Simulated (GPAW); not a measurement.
# 1T-SnI2 monolayer: dipole along the normal against field, fitted and tested on a withheld row

System: 1T-SnI2 monolayer, 2 I and 1 Sn in the cell. Cell as run: a = 4.562, b = 4.562, c = 21.709 Å, angles 90.0, 90.0, 120.0°, 3 atoms. From the study “Screening of a field by 1T-SnI2 monolayer”.

Method: GPAW, PAW setups; layer in a repeated cell with vacuum, relaxation of atoms and in-plane cell; induced dipole against applied field (GPAW 26.7.0). Settings shared by all rows: cutoff 400 eV. The levels nearest the Fermi level on the mesh lie 2.06 eV apart, so the slab is gapped there: the smearing puts the Fermi level inside the gap, and from either face the ionisation energy is the work function plus 1.1 eV. Both are Kohn-Sham levels on the mesh, and semilocal gaps are too small, so the affinity tends to come out too large and the ionisation energy too small. The layer's cell and atoms come from the relaxation; spin-orbit coupling and temperature are left out.

Computed values, one withheld:

| field (V/Å) | dipole along the normal (e·Å) |
| --- | --- |
| -0.2 | -0.1128 |
| -0.1 | ? |
| -0.05 | -0.0282 |
| 0 | 0.0000 |
| 0.05 | 0.0282 |
| 0.1 | 0.0564 |
| 0.2 | 0.1129 |
| 0.3 | 0.1693 |

What dipole along the normal should the row at field = -0.1 V/Å hold? Fit a suitable law to the other rows.

**Law.** In a weak field the induced dipole is proportional to the field, so the points should lie on a straight line whose intercept is the permanent dipole. In symbols, p = c0 + c1 F, with dipole along the normal in e·Å.

**Fit.** Least squares on 7 rows: the means are 0.0571429 for F and 0.0322571 for the value; the sums about the means are Sxx = 0.162143 and Sxy = 0.0914871. So c1 = Sxy/Sxx = 0.564238 and c0 = 0.0322571 − c1 × 0.0571429 = 1.4978e-5.

```
field (V/Å)  computed       fit  computed − fit
       -0.2   -0.1128  -0.11283         0.00003
      -0.05   -0.0282  -0.02820         0.00000
          0    0.0000   0.00001        -0.00001
       0.05    0.0282   0.02823        -0.00003
        0.1    0.0564   0.05644        -0.00004
        0.2    0.1129   0.11286         0.00004
        0.3    0.1693   0.16929         0.00001
```

The slope, 0.564 e Å²/V, is the response of the cell; times 14.40 eV Å it is a polarisability volume α of 8.12 Å³. Over the cell's area of 18.03 Å², 4πα/A = 5.66 Å, which in a slab model is d (1 − 1/ε).

**Prediction.** At field = -0.1 V/Å the law predicts -0.05641 e·Å. The computed value is -0.0564 e·Å, within one unit of its last digit of the prediction. The row lies between fitted rows, so this is an interpolation. The miss is of the size of the rounding of the printed values.

Wall times in the study that this comes from, which may hold more runs than are used here (GPAW, whole script, PBE, SnI2, 3 atoms, k-mesh 9×9, cutoff 400 eV): 8 runs, 28 s to 1.9 min each, on 1 thread of AMD EPYC 7R13 (Zen 3), shared host.

[Logs are printed without paths, hosts, clocks, repeated set-up lines and the standing remarks that a program may print on its own settings, such as how far it seeks lower states.]

[Hosts, paths, dates, database ids (printed as entryN), source tags and the programs' standing remarks are cut or masked in the printed files.]
